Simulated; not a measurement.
# Glassy nearly rigid carbon at 4800 K (160 atoms): cheaper and dearer calculations compared, part 2 of 3

Aim: see how far forces, energy and pressure of glassy nearly rigid carbon at 4800 K (160 atoms) move when the settings change, and what each change costs. A setting counts as converged where the r.m.s. difference of forces stays under 1 % of the r.m.s. force.

Kohn-Sham DFT, PBE, PAW (set soft_2), plane waves.

The cell: 160 C. The starting topology of bonds comes from the classical model. Sampling is at Γ alone, for a cell whose shortest periodic width is 12 Å.

So far. Step 4 (Dispersion D4): Forces differ from the reference by 22 meV/Å r.m.s., 0.68 % of their size; the pressure by -1.9 GPa. Step 5 (Accuracy low): Forces differ from the reference by 0.001 meV/Å r.m.s., 0 % of their size. The change had no effect here: energy, forces and cycles are those of the reference.

### 6. Functional r2SCAN (500 eV)

The meta-GGA r2SCAN uses the kinetic energy density as well as the density and its gradient. Besides, the cutoff goes from 420 to 500 eV.

This step: Kohn-Sham DFT, r2SCAN, PAW (set soft_2), plane waves.

The input, input.yaml:

```yaml
crystal:
  lattice:
    - [12.1119, 0.0, 0.0]
    - [0.0, 12.1119, 0.0]
    - [0.0, 0.0, 12.1119]
  atoms:
    [... the 160 atom lines of step 2 ...]
kpoints:
  mp_grid: { grid: [1, 1, 1] }
hamiltonian:
  xc: r2scan
scf:
  occupations: { method: fermi_dirac, width: 0.05 }
output:
  forces: true
  stress: true
  populations: true
  dos:
    method: { smearing: { sigma: 0.1 } }
    de: 0.1
    projected: { site_lists: { C: [C] } }
  eigenvalues: true
```

Launch:

```sh
$ dft run input.yaml --threads 4 --pin off --max-ram 8192MiB --backend cpu --events-out ev --progress --plain --runs-dir out
```

Numbers of over 12 decimals in the logs are rounded to 6 here.

The log of the run:

```text
[...]
Crystal: 160 atoms, lattice volume = 1776.793 Å³
Basis set: ecut = 500 eV, 45025 PW (Γ), exchange–correlation on 360×360×360 points (64 copies of the dense FFT grid, shifted against one another)
Bands: 480, of which v1, the nominal top of the filled ones, is band 320 counted from 1 (319 counted from 0)
Symmetry: 1 space group operations
[...]
k-points: 1
[...]
SCF iter   1: F=—  HF=-39998.692495 eV  |F-HF|=—  |Δ(HF+E_count)|=         —  Δρ=1.80e-2  dr2=9.69e0  dr2_τ=2.09e1  ethr=1.77e-3  ⟨swp⟩=6.0  Hψ=2108  notcnv=0  defer=84
[...]
SCF iter  12: F=—  HF=-39999.381229 eV  |F-HF|=—  |Δ(HF+E_count)|=   3.87e-8  Δρ=2.41e-6  dr2=1.72e-7  dr2_τ=7.70e-9  ethr=1.30e-10  ⟨swp⟩=2.0  Hψ=638  notcnv=0  defer=124
SCF iter  13: F=-39999.381229 eV  HF=-39999.381229 eV  |F-HF|=2.23e-8  |Δ(HF+E_count)|=   1.18e-8  Δρ=1.08e-6  dr2=3.20e-8  dr2_τ=1.47e-9  ethr=1.56e-11  ⟨swp⟩=20.0  Hψ=2721  notcnv=0
SCF 1 converged in 13 iterations: F = -39999.381229 eV  dr2 = 3.20e-8
[...]
SCF converged after 13 iterations
Free energy (F): -39999.381229 eV
[...]
Internal energy: -39999.039701 eV  (E = F + TS)
E sigma→0 (E₀):  -39999.210465 eV
Entropy (-TS):   -0.341527 eV (-2.135 meV/atom)
Fermi energy:    4.259944 eV
[...]
Σ components = -39999.381229   (vs F -39999.381229, Δ=0.00e0)
--- Forces (eV/Å), atoms counted from 1 ---
  atom   1  C     -3.80972137    -3.55380683     3.23645143
  atom   2  C      0.53605756    -3.11639813    -2.17470885
  atom   3  C      0.88354652    -3.21581167     4.26758640
  atom   4  C      3.21682757    -0.01944639     2.20835880
[...]
atom 160  C      3.96940655     1.85146455     4.05805936
  max |Σ_I F_I| component: 1.96e-4 eV/Å
--- Stress (GPa, compression-positive) ---
      -18.936416      -3.008220      -0.125729
       -3.008220     -11.753531      -1.492193
       -0.125729      -1.492193     -12.426874
  P = ⅓ Tr σ = -14.3723 GPa (-143.723 kbar)
--- Band table (eV) ---
[...]
--- Löwdin populations: 160 sites ---
  site symbol       q [e]
     0      C      4.0160
     1      C      3.9862
     2      C      3.9712
[...]
159      C      3.9537
  spilling = 0.009601 (of n_electrons = 640.000000)
```

The job ended after 1.7 min (4 threads of Arm Neoverse V2, shared host; peak memory 4.9 GiB).

Forces differ from the reference by 138 meV/Å r.m.s., 4.3 % of their size; the pressure by -2.7 GPa. It took 1.7 min and 13 cycles; the reference's time can't be set against it, since the two runs asked for unlike analyses.

### 7. Support functions medium

With localised support functions most steps grow linearly with size, though the diagonalisation grows faster unless the density matrix is cut; this run measures error and cost at this size.

This step: Kohn-Sham DFT, PBE, PAW (set soft_2), localised support functions (medium).

input.yaml, the sections that differ from step 6:

```yaml
hamiltonian:
  xc: pbe
scf:
  occupations: { method: fermi_dirac, width: 0.05 }
  eigensolver: { kind: { support_functions: { accuracy: medium } } }
  max_iter: 150
output:
  forces: true
  stress: true
  populations: true
  dos:
    method: { smearing: { sigma: 0.08 } }
    de: 0.1
    projected: { site_lists: { C: [C] } }
  eigenvalues: true
# crystal, kpoints: as in step 6
```

The log of the run:

```text
Warning: scf.eigensolver.kind.support_functions: disabling space-group detection — the functions' gradient is summed over unrotated k-points, so no spatial operation reduces the k-mesh or symmetrises the density; time reversal is kept, so that k and −k are solved as one point where they differ and the mesh holds both, and exact exchange and, on two spinor components, a DFT+U term hold to it where the run has them: [...]
settings of this run that can trade accuracy for cost: scf.eigensolver.kind.support_functions [...]
[...]
Crystal: 160 atoms, lattice volume = 1776.793 Å³
Basis set: ecut = 420 eV, 34697 PW (Γ), exchange–correlation on 162×162×162 points (8 copies of the dense FFT grid, shifted against one another)
Bands: 384, of which v1, the nominal top of the filled ones, is band 320 counted from 1 (319 counted from 0)
Symmetry: 1 space group operations
k-points: 1
[...]
SCF iter   1: F=—  HF=-39898.363157 eV  |F-HF|=—  |Δ(HF+E_count)|=         —  Δρ=9.37e-2  dr2=1.90e2  ethr=1.00e-1
[...]
SCF iter  22: F=—  HF=-39897.662575 eV  |F-HF|=—  |Δ(HF+E_count)|=   3.36e-4  Δρ=7.82e-6  dr2=3.61e-6  ethr=8.39e-10  κ⁻¹=3.6e-3(r=7)
SCF iter  23: F=-39897.662882 eV  HF=-39897.662882 eV  |F-HF|=7.12e-7  |Δ(HF+E_count)|=   3.08e-4  Δρ=4.61e-6  dr2=1.28e-6  ethr=5.63e-10
SCF 1 converged in 23 iterations: F = -39897.673665 eV  dr2 = 1.28e-6
[...]
output.dos: on the support functions the solved levels are converged up to 1.784 eV from the Fermi level, so that the curves end at 1.261 eV, below the run's highest bands: a larger scf.n_extra_bands or scf.max_iter (beside forces or a stress its default or more) can extend them
SCF converged after 23 iterations
Stability not checked: this state was not tested for a lower state beside it, because the mixer in use, unlike msr1, does not test its closes by its own steps (another_mixer; see scf.mixing.algorithm and scf.lower_state_search)
Free energy (F): -39897.673665 eV
[...]
Internal energy: -39897.299910 eV  (E = F + TS)
E sigma→0 (E₀):  -39897.486787 eV
Entropy (-TS):   -0.373756 eV (-2.336 meV/atom)
Fermi energy:    4.343501 eV
[...]
Σ components = -39897.673665   (vs F -39897.673665, Δ=0.00e0)
--- Forces (eV/Å), atoms counted from 1 ---
  atom   1  C     -3.71899881    -3.62076520     2.98004913
  atom   2  C      0.52013663    -3.09035501    -2.19460829
  atom   3  C      0.89574515    -3.20913585     4.10452798
  atom   4  C      3.01791165    -0.03707210     1.90789464
[...]
atom 160  C      4.06607896     1.86649950     4.11080134
  max |Σ_I F_I| component: 1.04e-2 eV/Å
--- Stress (GPa, compression-positive) ---
      -16.271819      -2.897079       0.013689
       -2.897087      -8.901527      -1.337525
        0.013692      -1.337520      -9.819572
  P = ⅓ Tr σ = -11.6643 GPa (-116.643 kbar)
--- Band table (eV) ---
[...]
--- Löwdin populations: 160 sites ---
  site symbol       q [e]
     0      C      4.0122
     1      C      3.9821
     2      C      3.9706
[...]
159      C      3.9543
  spilling = 0.009521 (of n_electrons = 640.000000)
[...]
```

Wall time 3.6 min (4 threads); peak memory 2.9 GiB.

The program notes that the band table was not solved further than the SCF left it and it switched symmetry off.

Keys that differ from the reference: support_functions.accuracy = "medium" and scf.max_iter = 150.

Forces differ from the reference by 2.1 meV/Å r.m.s., 0.064 % of their size, well within a tolerance of 1 %; the energy by -3.6 meV/atom and the pressure by -0.020 GPa. It took 3.6 min and 23 cycles; the reference's time can't be set against it, since the two runs asked for unlike analyses.

### 8. Spin polarised

Spin is switched on, but no starting moments are typed.

This step: Kohn-Sham DFT, PBE, PAW (set soft_2), plane waves.

input.yaml, the sections that differ from step 7:

```yaml
scf:
  occupations: { method: fermi_dirac, width: 0.05 }
output:
  forces: true
  stress: true
  populations: true
  dos:
    method: { smearing: { sigma: 0.1 } }
    de: 0.1
    projected: { site_lists: { C: [C] } }
  eigenvalues: true
magnetization:
  spin_polarized: true
# crystal, kpoints, hamiltonian: as in step 7
```

The log of the run:

```text
[...]
Crystal: 160 atoms, lattice volume = 1776.793 Å³
Basis set: ecut = 420 eV, 34697 PW (Γ), exchange–correlation on 162×162×162 points (8 copies of the dense FFT grid, shifted against one another)
Bands: 480, of which v1, the nominal top of the filled ones, is band 320 counted from 1 (319 counted from 0)
Symmetry: 1 space group operations
[...]
k-points: 1
[...]
SCF iter   1: F=—  HF=-39958.784171 eV  |F-HF|=—  |Δ(HF+E_count)|=         —  Δρ=5.25e-2 (↑5.25e-2 ↓5.25e-2)  dr2=2.07e2  dr2_m=0.00e0  M=0.000 μB ∫|m|=0.000 μB  β_m=0.30  ethr=3.10e-3  ⟨swp⟩=5.0  Hψ=1893  notcnv=0  defer=114
[...]
spin=Collinear: Kerker preconditioning applied to the charge; magnetization (m = ρ↑ − ρ↓) channel mixes plain (no charge-response kernel on spin).
SCF iter   2: F=—  HF=-39929.912881 eV  |F-HF|=—  |Δ(HF+E_count)|=    2.89e1  Δρ=3.67e-2 (↑3.67e-2 ↓3.67e-2)  dr2=9.39e1  dr2_m=0.00e0  M=0.000 μB ∫|m|=0.000 μB  β_m=0.60  ethr=3.10e-3  ⟨swp⟩=2.0  Hψ=908  notcnv=0  defer=123
SCF iter   3: F=—  HF=-39899.697303 eV  |F-HF|=—  |Δ(HF+E_count)|=    3.02e1  Δρ=1.12e-2 (↑1.12e-2 ↓1.12e-2)  dr2=1.58e1  dr2_m=0.00e0  M=0.000 μB ∫|m|=0.000 μB  β_m=0.60  ethr=3.10e-3  ⟨swp⟩=3.0  Hψ=720  notcnv=0  defer=123
[...]
SCF iter  61: F=-39897.156172 eV  HF=-39897.156172 eV  |F-HF|=1.57e-8  |Δ(HF+E_count)|=   5.51e-8  Δρ=5.46e-7 (↑5.46e-7 ↓5.30e-7)  dr2=2.32e-8  dr2_m=2.73e-9  M=1.725 μB ∫|m|=6.712 μB  β_m=0.91  ethr=4.25e-12  ⟨swp⟩=3.0  Hψ=2254  notcnv=0
SCF iter  62: F=-39897.156172 eV  HF=-39897.156172 eV  |F-HF|=1.27e-8  |Δ(HF+E_count)|=   2.69e-8  Δρ=4.88e-7 (↑4.88e-7 ↓4.38e-7)  dr2=1.74e-8  dr2_m=1.21e-9  M=1.724 μB ∫|m|=6.713 μB  ethr=3.63e-12  ⟨swp⟩=3.0  Hψ=2254  notcnv=0
SCF 1 converged in 62 iterations: F = -39897.156172 eV  dr2 = 1.74e-8
[...]
at 1 of the mixer's solves, the last at iteration 27, it left a direction of its history that read negative out of its fit and stepped the other way along it
SCF converged after 62 iterations
Magnetization: 1.7244 μB (320.8622 up, 319.1378 down)
Absolute magnetization: 6.7231 μB (∫|ρ↑−ρ↓|, with the PAW one-centre terms)
[...]
Per-site moments (μB) at R_I (Å): [(-0.000742042, 0.569023), (0.00231308, 0.622064), (-0.030766, 0.598270), (0.035896, 0.607662), (-0.00656273, 0.665364), [...]
Free energy (F): -39897.156172 eV
[...]
Internal energy: -39896.850445 eV  (E = F + TS)
E sigma→0 (E₀):  -39897.003308 eV
Entropy (-TS):   -0.305727 eV (-1.911 meV/atom)
Fermi energy:    4.358888 eV
[...]
Σ components = -39897.156172   (vs F -39897.156172, Δ=0.00e0)
--- Forces (eV/Å), atoms counted from 1 ---
  atom   1  C     -3.70980283    -3.61641417     2.99097948
  atom   2  C      0.56641659    -3.08713960    -2.17543116
  atom   3  C      0.86010733    -3.23554404     4.10731110
  atom   4  C      2.98543680     0.00014481     1.77331381
[...]
atom 160  C      4.10012484     1.87608193     4.12208763
  max |Σ_I F_I| component: 7.74e-5 eV/Å
--- Stress (GPa, compression-positive) ---
      -16.203669      -2.918635       0.006012
       -2.918635      -8.861138      -1.360672
        0.006012      -1.360672      -9.765529
  P = ⅓ Tr σ = -11.6101 GPa (-116.101 kbar)
--- Band table (eV) ---
[...]
--- Löwdin populations: 160 sites ---
  site symbol       q [e]    m [muB]
     0      C      4.0124    -0.0032
     1      C      3.9819     0.0081
     2      C      3.9725    -0.0740
[...]
159      C      3.9544    -0.0035
  spilling = 0.009513 (of n_electrons = 640.000000)
```

Wall time 5.2 min (4 threads); peak memory 4.2 GiB.

The program notes that spin was on with no starting moments and the stability of the SCF solution was not settled.

Forces differ from the reference by 41 meV/Å r.m.s., 1.3 % of their size; the energy by -0.36 meV/atom and the pressure by +0.034 GPa. It took 5.2 min and 62 cycles; the reference's time can't be set against it, since the two runs asked for unlike analyses.

Read from the output:

* free energy: -39897.1562 eV
* free energy per atom: -249.3572 eV/atom
* SCF cycles: 62
* pressure: -11.61 GPa
* r.m.s. force component: 3.24 eV/Å
* longest force: 17.5 eV/Å
* Fermi energy: 4.359 eV
* levels partly filled by over 2 per cent: 14
* total moment: 1.724 μB
* absolute moment: 6.723 μB
* spilling of the projection: 0.009513

Length of the force by element and coordination:

| element | coordination | atoms | mean length of the force (eV/Å) | spread | least | most |
| --- | --- | --- | --- | --- | --- | --- |
| C | all | 160 | 4.71 | 3.06 | 0.519 | 17.5 |
| C | 2 | 32 | 3.59 | 1.82 | 0.519 | 9.96 |
| C | 3 | 128 | 4.99 | 3.23 | 0.598 | 17.5 |

The mean of these charges, 0.038 e, is only the charge that the projection spills.

Löwdin charges by element and coordination (they lack the spilled electrons, 0.038 e an atom on average):

| element | coordination | atoms | mean charge (e) | spread | least | most |
| --- | --- | --- | --- | --- | --- | --- |
| C | all | 160 | 0.0381 | 0.0457 | -0.160 | 0.168 |
| C | 2 | 32 | 0.0084 | 0.0558 | -0.0911 | 0.168 |
| C | 3 | 128 | 0.0455 | 0.0394 | -0.160 | 0.139 |

Magnetic moments by element and coordination:

| element | coordination | atoms | mean moment (μB) | spread | least | most |
| --- | --- | --- | --- | --- | --- | --- |
| C | all | 160 | 0.0045 | 0.0307 | -0.116 | 0.173 |
| C | 2 | 32 | 0.0075 | 0.0551 | -0.116 | 0.173 |
| C | 3 | 128 | 0.0038 | 0.0204 | -0.073 | 0.116 |

Density of states as counts of states in windows of 1 eV (from the Fermi level), total and the larger projections:

| from (eV) | to (eV) | total up | total down | C p | C s |
| --- | --- | --- | --- | --- | --- |
| -10 | -9 | 15.1 | 15.1 | 23.0 | 6.8 |
| -9 | -8 | 18.6 | 18.5 | 31.4 | 5.3 |
| -8 | -7 | 22.1 | 21.9 | 39.2 | 4.2 |
| -7 | -6 | 23.8 | 24.0 | 43.8 | 3.6 |
| -6 | -5 | 24.0 | 23.9 | 44.5 | 3.0 |
| -5 | -4 | 18.3 | 18.4 | 34.2 | 2.3 |
| -4 | -3 | 20.2 | 20.1 | 37.4 | 2.7 |
| -3 | -2 | 22.2 | 22.2 | 40.9 | 3.3 |
| -2 | -1 | 21.2 | 21.0 | 38.7 | 3.2 |
| -1 | 0 | 23.5 | 22.2 | 41.1 | 4.1 |
| 0 | 1 | 21.3 | 22.1 | 38.8 | 3.9 |
| 1 | 2 | 20.8 | 21.5 | 37.2 | 4.1 |
| 2 | 3 | 18.8 | 18.6 | 31.9 | 4.3 |
| 3 | 4 | 16.1 | 16.4 | 27.3 | 3.7 |
| 4 | 5 | 15.7 | 15.5 | 24.0 | 5.3 |

Between -20 and -10 eV lie 224 more states.

The levels nearest the highest filled one (over half full), pooled over k-points and spins:

| level less the highest filled one (eV) | occupation |
| --- | --- |
| -0.106 | 0.934 |
| -0.0958 | 0.919 |
| -0.0689 | 0.869 |
| -0.0536 | 0.83 |
| -0.0163 | 0.699 |
| 0 | 0.626 |
| 0.0361 | 0.449 |
| 0.0555 | 0.355 |
| 0.0877 | 0.225 |
| 0.158 | 0.066 |
| 0.164 | 0.06 |
| 0.190 | 0.036 |

### 9. Functional PBEsol

PBEsol restores the gradient expansion of exchange for slowly varying densities and usually gives shorter bonds in solids than PBE.

This step: Kohn-Sham DFT, PBEsol, PAW (set soft_2), plane waves.

input.yaml, the sections that differ from step 8:

```yaml
hamiltonian:
  xc: pbesol
output:
  forces: true
  stress: true
  populations: true
  dos:
    method: { smearing: { sigma: 0.15 } }
    de: 0.1
    projected: { site_lists: { C: [C] } }
  eigenvalues: true
# crystal, kpoints, scf: as in step 8
# magnetization: removed
```

The log of the run:

```text
[...]
Crystal: 160 atoms, lattice volume = 1776.793 Å³
Basis set: ecut = 420 eV, 34697 PW (Γ), exchange–correlation on 162×162×162 points (8 copies of the dense FFT grid, shifted against one another)
Bands: 480, of which v1, the nominal top of the filled ones, is band 320 counted from 1 (319 counted from 0)
Symmetry: 1 space group operations
[...]
k-points: 1
[...]
SCF iter   1: F=—  HF=-39215.859204 eV  |F-HF|=—  |Δ(HF+E_count)|=         —  Δρ=1.71e-2  dr2=9.92e0  ethr=1.77e-3  ⟨swp⟩=5.0  Hψ=1907  notcnv=0  defer=116
[...]
SCF iter  12: F=—  HF=-39214.466260 eV  |F-HF|=—  |Δ(HF+E_count)|=   4.77e-8  Δρ=2.69e-6  dr2=1.97e-7  ethr=1.18e-10  ⟨swp⟩=2.0  Hψ=578  notcnv=0  defer=119
SCF iter  13: F=-39214.466260 eV  HF=-39214.466260 eV  |F-HF|=4.70e-8  |Δ(HF+E_count)|=   1.64e-8  Δρ=1.43e-6  dr2=6.04e-8  ethr=1.56e-11  ⟨swp⟩=19.0  Hψ=2795  notcnv=0
SCF 1 converged in 13 iterations: F = -39214.466260 eV  dr2 = 6.04e-8
[...]
SCF converged after 13 iterations
Free energy (F): -39214.466260 eV
[...]
Internal energy: -39214.089107 eV  (E = F + TS)
E sigma→0 (E₀):  -39214.277683 eV
Entropy (-TS):   -0.377153 eV (-2.357 meV/atom)
Fermi energy:    4.276408 eV
[...]
Σ components = -39214.466260   (vs F -39214.466260, Δ=0.00e0)
--- Forces (eV/Å), atoms counted from 1 ---
  atom   1  C     -3.73246037    -3.65425027     2.92974041
  atom   2  C      0.47233280    -3.07017479    -2.23113579
  atom   3  C      0.88303812    -3.22739018     4.08589079
  atom   4  C      3.00051185     0.00461991     1.78541278
[...]
atom 160  C      4.12245810     1.89108117     4.16070596
  max |Σ_I F_I| component: 1.50e-4 eV/Å
--- Stress (GPa, compression-positive) ---
      -18.877500      -2.942442       0.074288
       -2.942442     -11.509537      -1.396346
        0.074288      -1.396346     -12.527408
  P = ⅓ Tr σ = -14.3048 GPa (-143.048 kbar)
--- Band table (eV) ---
[...]
--- Löwdin populations: 160 sites ---
  site symbol       q [e]
     0      C      4.0123
     1      C      3.9830
     2      C      3.9713
[...]
159      C      3.9559
  spilling = 0.009218 (of n_electrons = 640.000000)
```

Run time: 48 s. Hardware: 4 threads; peak memory 2.5 GiB.

Forces differ from the reference by 55 meV/Å r.m.s., 1.7 % of their size; the pressure by -2.7 GPa.

### 10. Cutoff 350 eV

The basis is cut, and this run measures the price in accuracy. It goes from 420 to 350 eV.

This step: Kohn-Sham DFT, PBE, PAW (set soft_2), plane waves.

input.yaml, as its differences from that of step 9:

```diff
@@ -10,3 +10,3 @@
 hamiltonian:
-  xc: pbesol
+  xc: pbe
 scf:
@@ -16,3 +16,3 @@
   stress: true
-  populations: true
+  populations: intrinsic
   dos:
@@ -22 +22,3 @@
   eigenvalues: true
+basis:
+  ecutwfc: "350 eV"
```

The log of the run:

```text
[...]
Crystal: 160 atoms, lattice volume = 1776.793 Å³
Basis set: ecut = 350 eV, 26529 PW (Γ), exchange–correlation on 150×150×150 points (8 copies of the dense FFT grid, shifted against one another)
Bands: 480, of which v1, the nominal top of the filled ones, is band 320 counted from 1 (319 counted from 0)
Symmetry: 1 space group operations
[...]
k-points: 1
[...]
SCF iter   1: F=—  HF=-39893.763545 eV  |F-HF|=—  |Δ(HF+E_count)|=         —  Δρ=1.70e-2  dr2=9.74e0  ethr=1.77e-3  ⟨swp⟩=5.0  Hψ=1907  notcnv=0  defer=116
[...]
SCF iter  12: F=—  HF=-39892.660671 eV  |F-HF|=—  |Δ(HF+E_count)|=   5.04e-8  Δρ=2.98e-6  dr2=2.50e-7  ethr=1.58e-10  ⟨swp⟩=2.0  Hψ=457  notcnv=0  defer=119
SCF iter  13: F=-39892.660671 eV  HF=-39892.660671 eV  |F-HF|=5.31e-8  |Δ(HF+E_count)|=   1.42e-8  Δρ=1.54e-6  dr2=7.06e-8  ethr=1.56e-11  ⟨swp⟩=20.0  Hψ=2805  notcnv=0
SCF 1 converged in 13 iterations: F = -39892.660671 eV  dr2 = 7.06e-8
[...]
SCF converged after 13 iterations
Free energy (F): -39892.660671 eV
[...]
Internal energy: -39892.287356 eV  (E = F + TS)
E sigma→0 (E₀):  -39892.474013 eV
Entropy (-TS):   -0.373316 eV (-2.333 meV/atom)
Fermi energy:    4.347567 eV
[...]
Σ components = -39892.660671   (vs F -39892.660671, Δ=0.00e0)
--- Forces (eV/Å), atoms counted from 1 ---
  atom   1  C     -3.70822068    -3.66081987     2.97458972
  atom   2  C      0.52787492    -3.08141023    -2.17576875
  atom   3  C      0.91588516    -3.20516591     4.10198373
  atom   4  C      3.01806058    -0.04029599     1.89954927
[...]
atom 160  C      4.06177230     1.89952839     4.15282747
  max |Σ_I F_I| component: 1.25e-4 eV/Å
--- Stress (GPa, compression-positive) ---
      -16.251570      -2.899536       0.026257
       -2.899536      -8.821458      -1.346392
        0.026257      -1.346393      -9.765740
  P = ⅓ Tr σ = -11.6129 GPa (-116.129 kbar)
--- Band table (eV) ---
[...]
--- intrinsic populations: 160 sites ---
  site symbol       q [e]
     0      C      4.0411
     1      C      4.0151
     2      C      4.0033
[...]
159      C      3.9893
  spilling = -0.000000 (of n_electrons = 640.000000)
```

It took 40 s on 4 threads; peak memory 2 GiB.

Forces differ from the reference by 23 meV/Å r.m.s., 0.71 % of their size, within a tolerance of 1 %; the energy by +28 meV/atom and the pressure by +0.031 GPa.

(Continued in part 3 of 3.)

[Logs are printed without paths, hosts, clocks, repeated set-up lines and the standing remarks that a program may print on its own settings, such as how far it seeks lower states.]

[Hosts, paths, dates, database ids (printed as entryN), source tags and the programs' standing remarks are cut or masked in the printed files.]
